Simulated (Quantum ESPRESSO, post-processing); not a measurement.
# 1T-ZrS2, 2 layers, AA stacking, stepped through the field along the normal, part 4 of 4

Aim: how the results for 1T-ZrS2, 2 layers, AA stacking change with the field along the normal.

Quantum ESPRESSO 7.5; plane-wave DFT, PBE, GBRV ultrasoft pseudopotentials.

So far. Step 2 (Variable-cell relaxation of the reference):  The last row is no step: it is a fresh SCF in the final cell with a new plane-wave basis, +0 meV from the row before. Step 5 (Band structure, 0 V/Å): Along this path the valence top lies at Γ and the conduction bottom at M.

### 7. Ground state, 0.4 V/Å

m9.scf.in reads:

```
&control
  prefix = 'm9.scf'
  outdir = './out'
  pseudo_dir = './pseudo'
  calculation = 'scf'
  tprnfor = .true.
  tefield = .true.
  dipfield = .true.
/
&system
  ibrav = 0
  nat = 6
  ntyp = 2
  ecutwfc = 40
  ecutrho = 200
  occupations = 'smearing'
  smearing = 'fd'
  degauss = 0.002
  edir = 3
  emaxpos = 0.97
  eopreg = 0.04
  eamp = 0.00777876
  nbnd = 30
/
&electrons
  conv_thr = 1e-09
  mixing_beta = 0.4
  electron_maxstep = 120
  mixing_mode = 'plain'
  startingpot = 'file'
/
ATOMIC_SPECIES
  S   32.0600  s_pbe_v1.4.uspp.F.UPF
  Zr  91.2240  zr_pbe_v1.uspp.F.UPF
CELL_PARAMETERS angstrom
  3.64344087900000 0.00000000000000 0.00000000000000
  -1.82172044000000 3.15531235900000 0.00000000000000
  0.00000000000000 0.00000000000000 26.50160826000000
ATOMIC_POSITIONS crystal
  S   0.666666666700 0.333333333300 0.336129368100
  Zr  0.000000000000 0.000000000000 0.391224211600
  S   0.333333333300 0.666666666700 0.446208298700
  S   0.666666666700 0.333333333300 0.553791701300
  Zr  0.000000000000 0.000000000000 0.608775788400
  S   0.333333333300 0.666666666700 0.663870631900
K_POINTS automatic
  12 12 1 0 0 0
```

Started as:

```console
> cp -r out/m0.scf.save out/m9.scf.save
> OMP_NUM_THREADS=1 mpirun -n 4 pw.x -nk 4 -in m9.scf.in > m9.scf.out
```

Output:

```text
[banner, memory and clock lines left out]
Program PWSCF v.7.5 starts
[...]
number of electrons       =        48.00
     number of Kohn-Sham states=           30
     kinetic-energy cutoff     =      40.0000  Ry
     charge density cutoff     =     200.0000  Ry
[...]
number of k points=    74  Fermi-Dirac smearing, width (Ry)=  0.0020
[...]
Dense  grid:    98217 G-vectors     FFT dimensions: (  32,  32, 225)
[...]
The initial density is read from file :
[...]
negative rho (up, down):  1.287E-01 0.000E+00
[...]
Starting wfcs are   42 randomized atomic wfcs
[...]
negative rho (up, down):  1.282E-01 0.000E+00
[...]
estimated scf accuracy    <       3.56476286 Ry
[...]
negative rho (up, down):  1.278E-01 0.000E+00
[...]
estimated scf accuracy    <    1035.84276977 Ry
[...]
negative rho (up, down):  1.277E-01 0.000E+00
[...]
estimated scf accuracy    <       2.63577091 Ry
[...]
negative rho (up, down):  1.279E-01 0.000E+00
[...]
estimated scf accuracy    <       0.11093350 Ry
[...]
negative rho (up, down):  1.280E-01 0.000E+00
[...]
estimated scf accuracy    <       0.03115481 Ry
[...]
negative rho (up, down):  1.281E-01 0.000E+00
[...]
estimated scf accuracy    <       0.01949158 Ry
[...]
negative rho (up, down):  1.283E-01 0.000E+00
[...]
estimated scf accuracy    <       0.01250802 Ry
[...]
negative rho (up, down):  1.283E-01 0.000E+00
[...]
estimated scf accuracy    <       0.00710832 Ry
[...]
negative rho (up, down):  1.283E-01 0.000E+00
[...]
estimated scf accuracy    <       0.00561902 Ry
[...]
negative rho (up, down):  1.285E-01 0.000E+00
[...]
estimated scf accuracy    <       0.00442666 Ry
[...]
negative rho (up, down):  1.286E-01 0.000E+00
[...]
estimated scf accuracy    <       0.00071330 Ry
[...]
negative rho (up, down):  1.287E-01 0.000E+00
[...]
estimated scf accuracy    <       0.00132583 Ry
[...]
negative rho (up, down):  1.287E-01 0.000E+00
[...]
estimated scf accuracy    <       0.00428938 Ry
[...]
negative rho (up, down):  1.288E-01 0.000E+00
[...]
estimated scf accuracy    <       0.00041264 Ry
[...]
negative rho (up, down):  1.288E-01 0.000E+00
[...]
estimated scf accuracy    <       0.00013845 Ry
[...]
negative rho (up, down):  1.287E-01 0.000E+00
[...]
estimated scf accuracy    <       0.00000304 Ry
[...]
negative rho (up, down):  1.287E-01 0.000E+00
[...]
estimated scf accuracy    <       0.00000356 Ry
[...]
negative rho (up, down):  1.287E-01 0.000E+00
[...]
estimated scf accuracy    <       0.00000079 Ry
[...]
negative rho (up, down):  1.287E-01 0.000E+00
[...]
estimated scf accuracy    <       0.00000018 Ry
[...]
negative rho (up, down):  1.287E-01 0.000E+00
[...]
estimated scf accuracy    <       0.00000002 Ry
[...]
negative rho (up, down):  1.287E-01 0.000E+00
[...]
estimated scf accuracy    <          1.9E-09 Ry
[...]
negative rho (up, down):  1.287E-01 0.000E+00
[...]
Computed dipole along edir(3) :
        Dipole                0.4597 Ry au,          1.1686 Debye
        Dipole field          0.0028 Ry au,
        E field amplitude [Ha a.u.]:  7.7788E-03
        Potential amp.        0.4778 Ry
        Total length         48.0776 bohr
[...]
the Fermi energy is     0.1788 ev
!    total energy              =    -295.38658901 Ry
     estimated scf accuracy    <          3.0E-10 Ry
     smearing contrib. (-TS)   =      -0.00000000 Ry
     internal energy E=F+TS    =    -295.38658901 Ry
[...]
one-electron contribution =   -2162.97405514 Ry
     hartree contribution      =    1084.98890400 Ry
     xc contribution           =     -69.39435714 Ry
     ewald contribution        =     851.99877988 Ry
     electric field correction =      -0.00586061 Ry
     convergence has been achieved in  22 iterations
     negative rho (up, down):  1.287E-01 0.000E+00
[...]
Total force =     0.012035     Total SCF correction =     0.000042
[...]
```

The job ended after 4.7 min (4 MPI ranks of Arm Neoverse V1, shared host; peak memory 0.95 GiB).

Read from the output:

| Item | Value |
| --- | --- |
| free energy | -4018.9393 eV |
| Fermi energy | 0.1788 eV |
| dipole along the normal | 0.2433 e·Å |
| valence top, on the run's zero | -0.1769 eV |
| conduction bottom, on the run's zero | 0.5526 eV |
| gap by band count | 0.7295 eV |

### 8. Self-consistent run, -0.4 V/Å

m10.scf.in is the input of step 7 with these lines changed:

```diff
@@ -1,3 +1,3 @@
 &control
-  prefix = 'm9.scf'
+  prefix = 'm10.scf'
   outdir = './out'
@@ -21,3 +21,3 @@
   eopreg = 0.04
-  eamp = 0.00777876
+  eamp = -0.00777876
   nbnd = 30
```

Started as:

```console
> cp -r out/m0.scf.save out/m10.scf.save
> OMP_NUM_THREADS=1 mpirun -n 4 pw.x -nk 4 -in m10.scf.in > m10.scf.out
```

Output:

```text
[banner, memory and clock lines left out]
Program PWSCF v.7.5 starts
[...]
number of electrons       =        48.00
     number of Kohn-Sham states=           30
     kinetic-energy cutoff     =      40.0000  Ry
     charge density cutoff     =     200.0000  Ry
[...]
number of k points=    74  Fermi-Dirac smearing, width (Ry)=  0.0020
[...]
Dense  grid:    98217 G-vectors     FFT dimensions: (  32,  32, 225)
[...]
The initial density is read from file :
[...]
negative rho (up, down):  1.287E-01 0.000E+00
[...]
Starting wfcs are   42 randomized atomic wfcs
[...]
negative rho (up, down):  1.282E-01 0.000E+00
[...]
estimated scf accuracy    <       3.56860648 Ry
[...]
negative rho (up, down):  1.277E-01 0.000E+00
[...]
estimated scf accuracy    <    1043.98941650 Ry
[...]
negative rho (up, down):  1.277E-01 0.000E+00
[...]
estimated scf accuracy    <       2.55454242 Ry
[...]
negative rho (up, down):  1.278E-01 0.000E+00
[...]
estimated scf accuracy    <       0.11424095 Ry
[...]
negative rho (up, down):  1.280E-01 0.000E+00
[...]
estimated scf accuracy    <       0.03173789 Ry
[...]
negative rho (up, down):  1.281E-01 0.000E+00
[...]
estimated scf accuracy    <       0.01980779 Ry
[...]
negative rho (up, down):  1.283E-01 0.000E+00
[...]
estimated scf accuracy    <       0.01294427 Ry
[...]
negative rho (up, down):  1.283E-01 0.000E+00
[...]
estimated scf accuracy    <       0.00735831 Ry
[...]
negative rho (up, down):  1.283E-01 0.000E+00
[...]
estimated scf accuracy    <       0.00575450 Ry
[...]
negative rho (up, down):  1.285E-01 0.000E+00
[...]
estimated scf accuracy    <       0.00437072 Ry
[...]
negative rho (up, down):  1.286E-01 0.000E+00
[...]
estimated scf accuracy    <       0.00073417 Ry
[...]
negative rho (up, down):  1.287E-01 0.000E+00
[...]
estimated scf accuracy    <       0.00140415 Ry
[...]
negative rho (up, down):  1.288E-01 0.000E+00
[...]
estimated scf accuracy    <       0.00272826 Ry
[...]
negative rho (up, down):  1.288E-01 0.000E+00
[...]
estimated scf accuracy    <       0.00022417 Ry
[...]
negative rho (up, down):  1.287E-01 0.000E+00
[...]
estimated scf accuracy    <       0.00003223 Ry
[...]
negative rho (up, down):  1.287E-01 0.000E+00
[...]
estimated scf accuracy    <       0.00000353 Ry
[...]
negative rho (up, down):  1.287E-01 0.000E+00
[...]
estimated scf accuracy    <       0.00000329 Ry
[...]
negative rho (up, down):  1.287E-01 0.000E+00
[...]
estimated scf accuracy    <       0.00000022 Ry
[...]
negative rho (up, down):  1.287E-01 0.000E+00
[...]
estimated scf accuracy    <       0.00000031 Ry
[...]
negative rho (up, down):  1.287E-01 0.000E+00
[...]
estimated scf accuracy    <          2.3E-09 Ry
[...]
negative rho (up, down):  1.287E-01 0.000E+00
[...]
estimated scf accuracy    <          5.5E-09 Ry
[...]
negative rho (up, down):  1.287E-01 0.000E+00
[...]
Computed dipole along edir(3) :
        Dipole               -0.4597 Ry au,         -1.1685 Debye
        Dipole field         -0.0028 Ry au,
        E field amplitude [Ha a.u.]: -7.7788E-03
        Potential amp.       -0.4778 Ry
        Total length         48.0776 bohr
[...]
the Fermi energy is     0.0434 ev
!    total energy              =    -295.38658901 Ry
     estimated scf accuracy    <          1.2E-10 Ry
     smearing contrib. (-TS)   =      -0.00000000 Ry
     internal energy E=F+TS    =    -295.38658901 Ry
[...]
one-electron contribution =   -2162.97407842 Ry
     hartree contribution      =    1084.98892902 Ry
     xc contribution           =     -69.39435890 Ry
     ewald contribution        =     851.99877988 Ry
     electric field correction =      -0.00586059 Ry
     convergence has been achieved in  22 iterations
     negative rho (up, down):  1.287E-01 0.000E+00
[...]
Total force =     0.012035     Total SCF correction =     0.000049
[...]
```

The job ended after 4.8 min (4 MPI ranks; peak memory 0.97 GiB).

Read from the output:

* Fermi energy: 0.0434 eV
* dipole along the normal: -0.2433 e·Å
* valence top, on the run's zero: -0.3123 eV
* conduction bottom, on the run's zero: 0.4171 eV

### 9. The series side by side

The series in one table, energies over the lowest:

```csv
the field along the normal,dipole (e Å),gap along the path (eV),"upper vacuum line at the top atoms, over the zero (eV)","lower vacuum line at the bottom atoms, over the zero (eV)",energy (eV)
-0.4 V/Å,-0.2433,0.7295,6.422,6.068,0.0000
-0.3 V/Å,-0.1824,0.8198,6.42,6.154,0.0213
-0.2 V/Å,-0.1216,0.9075,6.417,6.24,0.0365
-0.1 V/Å,-0.06081,0.9855,6.412,6.323,0.0456
-0.05 V/Å,-0.0304,1.014,6.404,6.36,0.0479
0 V/Å,2.082e-05,1.025,6.387,6.388,0.0486
0.05 V/Å,0.0304,1.014,6.36,6.404,0.0479
0.1 V/Å,0.06079,0.9854,6.323,6.411,0.0456
0.2 V/Å,0.1216,0.9072,6.241,6.417,0.0365
0.3 V/Å,0.1824,0.8199,6.154,6.42,0.0213
0.4 V/Å,0.2433,0.7294,6.068,6.423,0.0000
```

### 10. The arithmetic

4πα/A = 180.95 × 0.6080 e Å²/V / 11.496 Å² = 9.57 Å.

In linear response the energy changes by −(p₀ + p)E/2: at 0.2 V/Å, −(0.0000 + 0.1216) × 0.2/2 = -0.0122 eV; the runs give -0.0122 eV.

### 11. Outcome

| Quantity | Value |
| --- | --- |
| 4πα/A from the weak fields | 9.57 Å |
| gap along the path, at -0.4 V/Å and at 0.4 V/Å | 0.73, 0.73 eV |
| upper vacuum line at the top atoms, over the zero, at -0.4 V/Å and at 0.4 V/Å | 6.42, 6.07 eV |
| lower vacuum line at the bottom atoms, over the zero, at -0.4 V/Å and at 0.4 V/Å | 6.07, 6.42 eV |

**Reading.** The series holds 11 members; 4πα/A from the weak fields: 9.57 Å (PBE, GBRV ultrasoft). The strongest fields leave the weak-field line by 0.0 % of the induced dipole. From -0.4 V/Å to 0.4 V/Å the gap along the path goes from 0.73 to 0.73 eV by way of 1.02 at 0 V/Å. From -0.4 V/Å to 0.4 V/Å the upper vacuum line at the top atoms, over the zero falls from 6.42 to 6.07 eV. From -0.4 V/Å to 0.4 V/Å the lower vacuum line at the bottom atoms, over the zero rises from 6.07 to 6.42 eV. Ions are held; semilocal gaps are too small; in strong fields empty levels can belong to the vacuum; one stacking.

[Logs are printed without paths, hosts, clocks, repeated set-up lines and the standing remarks that a program may print on its own settings, such as how far it seeks lower states.]

[Hosts, paths, dates, database ids (printed as entryN), source tags and the programs' standing remarks are cut or masked in the printed files.]

[Maps of the electrostatic potential energy from the unnamed code leave out the sawtooth potential of an applied field or a dipole correction, so their vacuum need not be flat; planar profiles and work functions include it.]
